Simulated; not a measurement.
Rows from a G0W0 calculation on Hf2CO2 (MXene monolayer) (G0W0 on PBE, plane waves, PAW; PAW set soft_1; 9×9×1 mesh, 817 empty bands, screening to 112.5 eV, PAW set soft_1 files), in eV. Spin-orbit coupling is left out.

```
row                      k  band   start       Σx  Σc at the solution      Vxc
  A  (0.000, 0.444, 0.000)    v2  -6.838  -20.904               2.720  -17.622
  B  (0.000, 0.444, 0.000)    c2  -1.804  -11.203              -5.000  -16.948
  C  (0.000, 0.444, 0.000)    v1  -6.504  -19.357               1.986  -16.863
  D  (0.000, 0.444, 0.000)    c1  -4.321  -12.782              -3.275  -16.650
  E                      Γ    v1  -5.337  -19.678               1.604  -17.664
  F                      Γ    c1  -3.097  -11.666              -4.486  -16.829
```

Question: Work out each quasiparticle level and how far it moved.

The quasiparticle equation reads E = start + Σx + Σc(E) − Vxc.

```
row  E (eV)  shift (eV)
  A  -7.399      −0.561
  B  -1.058      +0.745
  C  -7.012      −0.508
  D  -3.728      +0.593
  E  -5.748      −0.410
  F  -2.420      +0.677
```

Limits: not at the basis limit; coarse mesh for a sheet; no spin-orbit coupling.

Wall times in the study that this comes from, which may hold more runs than are used here (Hf2CO2, 5 atoms), all on 1 × NVIDIA H100 80GB HBM3 (shared by up to 6 runs) with 2 threads of AMD EPYC 7R13 (Zen 3), shared host:

| run | level | k-mesh | cutoff | empty bands | screening cutoff | frequencies | runs | wall time |
| --- | --- | --- | --- | --- | --- | --- | --- | --- |
| cell relaxation | PBE | 9×9×1 | 420 eV | – | – | – | 1 | 22 s |
| SCF and bands | PBE | 6×6×1 | 420 eV | – | – | – | 1 | 13 s |
| G0W0 | PBE | 3×3×1 to 12×12×1 | 420 eV | 73 to 817 | 22.5 eV to 112.5 eV | contour deformation; plasmon pole | 9 | 7.8 s to 2.7 min each |
| SCF and bands | HSE06 | 6×6×1 | 420 eV | – | – | – | 1 | 23 s |
| SCF and bands | PBE, spin-orbit | 9×9×1 | 420 eV | – | – | – | 1 | 10 s |
| SCF and bands | r2SCAN | 9×9×1 | 500 eV | – | – | – | 1 | 11 s |
| G0W0 | HSE06 | 9×9×1 | 420 eV | 206 | 45 eV | contour deformation | 1 | 95 s |
| G0W0 (altered settings) | PBE | 6×6×1 | 420 eV | 131 | 45 eV | contour deformation | 1 | 7.3 s |
| SCF and optical response | PBE | 18×18×1 | 420 eV | – | – | – | 1 | 41 s |
| SCF and bands | PBE0 | 6×6×1 | 420 eV | – | – | – | 1 | 17 s |

[Paths, hosts, dates, memory and timing lines, banners, echoed tables and standing remarks are left out of the program output.]

[Logs are printed without paths, hosts, clocks, repeated set-up lines and the standing remarks that a program may print on its own settings, such as how far it seeks lower states.]

[Runs of the session that timed out or met a known fault of the program may be left out.]

[Cells called generated may have been cut or substituted from an entry of the Crystallography Open Database or the Materials Project.]

[Hosts, paths, dates, database ids (printed as entryN), source tags and the programs' standing remarks are cut or masked in the printed files.]
